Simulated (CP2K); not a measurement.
# Near-edge X-ray absorption of 1,3,5-trifluorobenzene by TDDFT, part 2 of 2

Wanted: line positions and strengths at the F K edge of 1,3,5-trifluorobenzene.

CP2K 2026.2; core excitations of 1,3,5-trifluorobenzene by linear-response TDDFT with core-valence separation.

So far. Step 4 (GW2X correction, F K edge): Against PBEh(45%) in aug-cc-pVDZ, the leading line moves by +6.25 eV, to 689.77 eV. Step 5 (Another functional, F K edge): For F1 the rule picks another line of the list in the two runs, so no shift is given.

**6. GW2X on another functional, F K edge**

Level of this step: core excitations by linear-response TDDFT with core-valence separation, all-electron GAPW, PBE0, GW2X correction of the core level (CP2K).

Changed: functional from PBEh(45%) to PBE0 and GW2X switched on. The orbitals of the earlier run with this functional and basis are copied in, so most of the SCF is skipped.

run.inp reads:

```
&GLOBAL
  PROJECT mol
  RUN_TYPE ENERGY
  PRINT_LEVEL LOW
  PREFERRED_DIAG_LIBRARY SCALAPACK
&END GLOBAL
&FORCE_EVAL
  &DFT
    BASIS_SET_FILE_NAME EMSL_BASIS_SETS
    POTENTIAL_FILE_NAME POTENTIAL
    AUTO_BASIS RI_XAS MEDIUM
    CHARGE 0
    &MGRID
      CUTOFF 300
      REL_CUTOFF 50
      NGRIDS 5
    &END MGRID
    &QS
      METHOD GAPW
    &END QS
    &POISSON
      PERIODIC NONE
      PSOLVER WAVELET
    &END POISSON
    &SCF
      SCF_GUESS RESTART
      EPS_SCF 1.0E-07
      MAX_SCF 60
    &END SCF
    &XC
      &XC_FUNCTIONAL
        &HYB_GGA_XC_PBEH
        &END HYB_GGA_XC_PBEH
      &END XC_FUNCTIONAL
      &HF
        FRACTION 0.25
        &MEMORY
          MAX_MEMORY 6000
        &END MEMORY
      &END HF
    &END XC
    &XAS_TDP
      &DONOR_STATES
        DEFINE_EXCITED BY_INDEX
        ATOM_LIST 1
        STATE_TYPES 1s
        N_SEARCH 9
        LOCALIZE
      &END DONOR_STATES
      TAMM_DANCOFF T
      N_EXCITED 30
      GRID F 150 200
      &KERNEL
        RI_REGION 3
        &XC_FUNCTIONAL
          &HYB_GGA_XC_PBEH
          &END HYB_GGA_XC_PBEH
        &END XC_FUNCTIONAL
        &EXACT_EXCHANGE
          FRACTION 0.25
        &END EXACT_EXCHANGE
      &END KERNEL
      &GW2X
      &END GW2X
    &END XAS_TDP
    &LOCALIZE
    &END LOCALIZE
  &END DFT
  &SUBSYS
    &CELL
      ABC 14 14 14
      PERIODIC NONE
    &END CELL
    &TOPOLOGY
      &CENTER_COORDINATES
      &END CENTER_COORDINATES
    &END TOPOLOGY
    &COORD
      F    -0.115505    2.731315    0.090889
      C    -0.070342    1.368489    0.042853
      C     1.185135    0.769324    0.039537
      C     1.212540   -0.620129   -0.001711
      F     2.419909   -1.240095    0.000796
      C     0.069794   -1.411085   -0.042851
      C    -1.150474   -0.743967   -0.042976
      F    -2.279936   -1.506144   -0.089264
      C    -1.264518    0.646919    0.002731
      H     2.097893    1.358489    0.067865
      H     0.127151   -2.495717   -0.074651
      H    -2.231645    1.142600    0.006782
    &END COORD
    &KIND F
      BASIS_SET aug-cc-pVDZ
      POTENTIAL ALL
    &END KIND
    &KIND C
      BASIS_SET aug-cc-pVDZ
      POTENTIAL ALL
    &END KIND
    &KIND H
      BASIS_SET aug-cc-pVDZ
      POTENTIAL ALL
    &END KIND
  &END SUBSYS
&END FORCE_EVAL
```

On the command line:

```sh
$ OMP_NUM_THREADS=2 cp2k.psmp -i run.inp -o run.out
```

Numbers of over 12 decimals in the logs are rounded to 6 here.

The program printed:

```text
 [... SCF ...]
 Total energy:                                              -529.475151
 [...]
  # Start of calculations for donor state of type 1s for atom   1 of kind F
    The following localized MO(s) have been associated with the donor state(s)
    based on the overlap with the components of a minimal STO basis:
                                             Spin   MO index     overlap(sum)
                                                1          3          0.99688
[...]
4                        0.000058
      Final GW2X shift for this donor MO (eV):  17.346162
    Calculations done:
    First singlet XAS excitation energy (eV):                690.370222
    Ionization potentials for XPS (GW2X):                    692.914637
  !===========================================================================!
  !     End of TDDFPT driven X-rays absorption spectroscopy calculations      !
  !===========================================================================!
 ENERGY| Total FORCE_EVAL ( QS ) energy [hartree]           -527.272127
```

It took 44 s on 2 threads of Arm Neoverse V1, shared host; peak memory 3.1 GiB; 80 s of CPU time.

The closing ENERGY line (-527.272 Ha) differs from the SCF total energy (-529.475 Ha); it is printed after the GW2X step and isn't used here.

For F1 the rule picks another line of the list in the two runs, so no shift is given.

```csv
atom,GW2X shift (eV),core ionisation energy (eV),leading line (eV),term value (eV)
F1,17.35,692.91,690.37,2.54
```

**7. Another basis, F K edge**

Changed: basis from aug-cc-pVDZ to pc-2.

run.inp reads:

```
&GLOBAL
  PROJECT mol
  RUN_TYPE ENERGY
  PRINT_LEVEL LOW
  PREFERRED_DIAG_LIBRARY SCALAPACK
&END GLOBAL
&FORCE_EVAL
  &DFT
    BASIS_SET_FILE_NAME EMSL_BASIS_SETS
    POTENTIAL_FILE_NAME POTENTIAL
    AUTO_BASIS RI_XAS MEDIUM
    CHARGE 0
    &MGRID
      CUTOFF 300
      REL_CUTOFF 50
      NGRIDS 5
    &END MGRID
    &QS
      METHOD GAPW
    &END QS
    &POISSON
      PERIODIC NONE
      PSOLVER WAVELET
    &END POISSON
    &SCF
      SCF_GUESS ATOMIC
      EPS_SCF 1.0E-07
      MAX_SCF 60
    &END SCF
    &XC
      &XC_FUNCTIONAL
        &HYB_GGA_XC_PBEH
          _BETA 0.45
        &END HYB_GGA_XC_PBEH
      &END XC_FUNCTIONAL
      &HF
        FRACTION 0.45
        &MEMORY
          MAX_MEMORY 6000
        &END MEMORY
      &END HF
    &END XC
    &XAS_TDP
      &DONOR_STATES
        DEFINE_EXCITED BY_INDEX
        ATOM_LIST 1
        STATE_TYPES 1s
        N_SEARCH 9
        LOCALIZE
      &END DONOR_STATES
      TAMM_DANCOFF T
      N_EXCITED 30
      GRID F 150 200
      &KERNEL
        RI_REGION 3
        &XC_FUNCTIONAL
          &HYB_GGA_XC_PBEH
            _BETA 0.45
          &END HYB_GGA_XC_PBEH
        &END XC_FUNCTIONAL
        &EXACT_EXCHANGE
          FRACTION 0.45
        &END EXACT_EXCHANGE
      &END KERNEL
    &END XAS_TDP
    &LOCALIZE
    &END LOCALIZE
  &END DFT
  &SUBSYS
    &CELL
      ABC 14 14 14
      PERIODIC NONE
    &END CELL
    &TOPOLOGY
      &CENTER_COORDINATES
      &END CENTER_COORDINATES
    &END TOPOLOGY
    &COORD
      F    -0.115505    2.731315    0.090889
      C    -0.070342    1.368489    0.042853
      C     1.185135    0.769324    0.039537
      C     1.212540   -0.620129   -0.001711
      F     2.419909   -1.240095    0.000796
      C     0.069794   -1.411085   -0.042851
      C    -1.150474   -0.743967   -0.042976
      F    -2.279936   -1.506144   -0.089264
      C    -1.264518    0.646919    0.002731
      H     2.097893    1.358489    0.067865
      H     0.127151   -2.495717   -0.074651
      H    -2.231645    1.142600    0.006782
    &END COORD
    &KIND F
      BASIS_SET pc-2
      POTENTIAL ALL
    &END KIND
    &KIND C
      BASIS_SET pc-2
      POTENTIAL ALL
    &END KIND
    &KIND H
      BASIS_SET pc-2
      POTENTIAL ALL
    &END KIND
  &END SUBSYS
&END FORCE_EVAL
```

The program printed:

```text
 [... SCF ...]
 Total energy:                                              -529.634182
 [...]
  # Start of calculations for donor state of type 1s for atom   1 of kind F
    The following localized MO(s) have been associated with the donor state(s)
    based on the overlap with the components of a minimal STO basis:
                                             Spin   MO index     overlap(sum)
                                                1          3          0.99939
    The next best overlap for spin 1 is 0.00000 for MO with index    1
    Mulliken population analysis retricted to the associated MO(s) yields:
                                                  Spin  MO index     charge
                                                     1         3      1.000
    Calculations done:
    First singlet XAS excitation energy (eV):                682.537126
  !===========================================================================!
  !     End of TDDFPT driven X-rays absorption spectroscopy calculations      !
  !===========================================================================!
 ENERGY| Total FORCE_EVAL ( QS ) energy [hartree]           -529.634182
```

Wall time 2.8 min (2 threads); peak memory 4.9 GiB.

Against PBEh(45%) in aug-cc-pVDZ, the leading line moves by -0.65 eV, to 682.87 eV; the strength of F1's goes from 0.0318 to 0.0354. The next line of F1 over the strength cut lies 2.27 eV higher, against 1.53.

```csv
atom,energy (eV),states,"strength, one atom"
"F1 (bonded to C), 3 alike",682.54,1,0.0082
,682.87,1,0.0354
,685.14,1,0.0021
,685.92,1,0.0020
```

**8. Another input, F K edge**

In this try the input is made faulty on purpose, to show what that does.

run.inp reads:

```
&GLOBAL
  PROJECT mol
  RUN_TYPE ENERGY
  PRINT_LEVEL LOW
  PREFERRED_DIAG_LIBRARY SCALAPACK
&END GLOBAL
&FORCE_EVAL
  &DFT
    BASIS_SET_FILE_NAME EMSL_BASIS_SETS
    POTENTIAL_FILE_NAME POTENTIAL
    AUTO_BASIS RI_XAS MEDIUM
    CHARGE 0
    &MGRID
      CUTOFF 300
      REL_CUTOFF 50
      NGRIDS 5
    &END MGRID
    &QS
      METHOD GAPW
    &END QS
    &POISSON
      PERIODIC NONE
      PSOLVER WAVELET
    &END POISSON
    &SCF
      SCF_GUESS ATOMIC
      EPS_SCF 1.0E-07
      MAX_SCF 60
    &END SCF
    &XC
      &XC_FUNCTIONAL
        &HYB_GGA_XC_PBEH
          _BETA 0.45
        &END HYB_GGA_XC_PBEH
      &END XC_FUNCTIONAL
      &HF
        FRACTION 0.45
        &MEMORY
          MAX_MEMORY 6000
        &END MEMORY
      &END HF
    &END XC
    &XAS_TDP
      &DONOR_STATES
        DEFINE_EXCITED BY_INDEX
        ATOM_LIST 1
        STATE_TYPES 1s
        N_SEARCH 9
        LOCALIZE
      &END DONOR_STATES
      TAMM_DANCOFF T
      N_EXCITED 30
      GRID F 150 200
      &KERNEL
        RI_REGION 3
        &XC_FUNCTIONAL
          &HYB_GGA_XC_PBEH
            _BETA 0.45
          &END HYB_GGA_XC_PBEH
        &END XC_FUNCTIONAL
        &EXACT_EXCHANGE
          FRACTION 0.45
        &END EXACT_EXCHANGE
      &END KERNEL
    &END XAS_TDP
    &LOCALIZE
    &END LOCALIZE
  &END DFT
  &SUBSYS
    &CELL
      ABC 14 14 14
      PERIODIC NONE
    &END CELL
    &TOPOLOGY
      &CENTER_COORDINATES
      &END CENTER_COORDINATES
    &END TOPOLOGY
    &COORD
      F    -0.115505    2.731315    0.090889
      C    -0.070342    1.368489    0.042853
      C     1.185135    0.769324    0.039537
      C     1.212540   -0.620129   -0.001711
      F     2.419909   -1.240095    0.000796
      C     0.069794   -1.411085   -0.042851
      C    -1.150474   -0.743967   -0.042976
      F    -2.279936   -1.506144   -0.089264
      C    -1.264518    0.646919    0.002731
      H     2.097893    1.358489    0.067865
      H     0.127151   -2.495717   -0.074651
      H    -2.231645    1.142600    0.006782
    &END COORD
    &KIND F
      BASIS_SET 3-21G*
      POTENTIAL ALL
    &END KIND
    &KIND C
      BASIS_SET 3-21G*
      POTENTIAL ALL
    &END KIND
    &KIND H
      BASIS_SET 3-21G*
      POTENTIAL ALL
    &END KIND
  &END SUBSYS
&END FORCE_EVAL
```

The program printed:

```text
 [... SCF ...]
 Total energy:                                              -526.553620
 [...]
  # Start of calculations for donor state of type 1s for atom   1 of kind F
    The following localized MO(s) have been associated with the donor state(s)
    based on the overlap with the components of a minimal STO basis:
                                             Spin   MO index     overlap(sum)
                                                1          3          0.99672
    The next best overlap for spin 1 is 0.00000 for MO with index    1
    Mulliken population analysis retricted to the associated MO(s) yields:
                                                  Spin  MO index     charge
                                                     1         3      0.998
    Calculations done:
    First singlet XAS excitation energy (eV):                679.508427
  !===========================================================================!
  !     End of TDDFPT driven X-rays absorption spectroscopy calculations      !
  !===========================================================================!
 ENERGY| Total FORCE_EVAL ( QS ) energy [hartree]           -526.553620
```

The job ended after 37 s (2 threads; peak memory 1.5 GiB; 55 s of CPU time).

The input has a fault: the basis is far too small. Against PBEh(45%) in aug-cc-pVDZ, the leading line moves by -3.72 eV, to 679.80 eV; the strength of F1's goes from 0.0318 to 0.0395. The next line of F1 over the strength cut lies 4.98 eV higher, against 1.53.

```csv
atom,energy (eV),states,"strength, one atom"
"F1 (bonded to C), 3 alike",679.51,1,0.0081
,679.80,1,0.0395
,684.78,1,0.0023
,687.33,1,0.0039
```

**9. The F K edge level by level**

```csv
level,exact exchange (%),F1 (eV)
PBE0,25,673.02
PBEh(45%),45,683.52*
PBE0 + GW2X,25,690.37
PBEh(45%) + GW2X,45,689.77*
```

Leading lines; a star marks one with a weaker line over the strength cut below it.

**10. Summary of results**

```
F 1s ionisation energy, PBEh(45%) + GW2X  : F1 692.96 eV
F K edge, leading lines, PBEh(45%) + GW2X : F1 689.77 eV
```

In words: Lines are vertical, at one geometry, with no vibrational structure. GW2X ionisation energies and lines can be off by 1 to 2 eV either way, and a good line position may hide errors that cancel. These values hold no scalar relativity, about 0.7 eV for F 1s. Rydberg lines, and the discretised continuum above threshold, depend on the basis and the box.

[Banner, clock and machine lines of the logs are left out without a mark of their own.]

[Logs are printed without paths, hosts, clocks, repeated set-up lines and the standing remarks that a program may print on its own settings, such as how far it seeks lower states.]

[Hosts, paths, dates, database ids (printed as entryN), source tags and the programs' standing remarks are cut or masked in the printed files.]
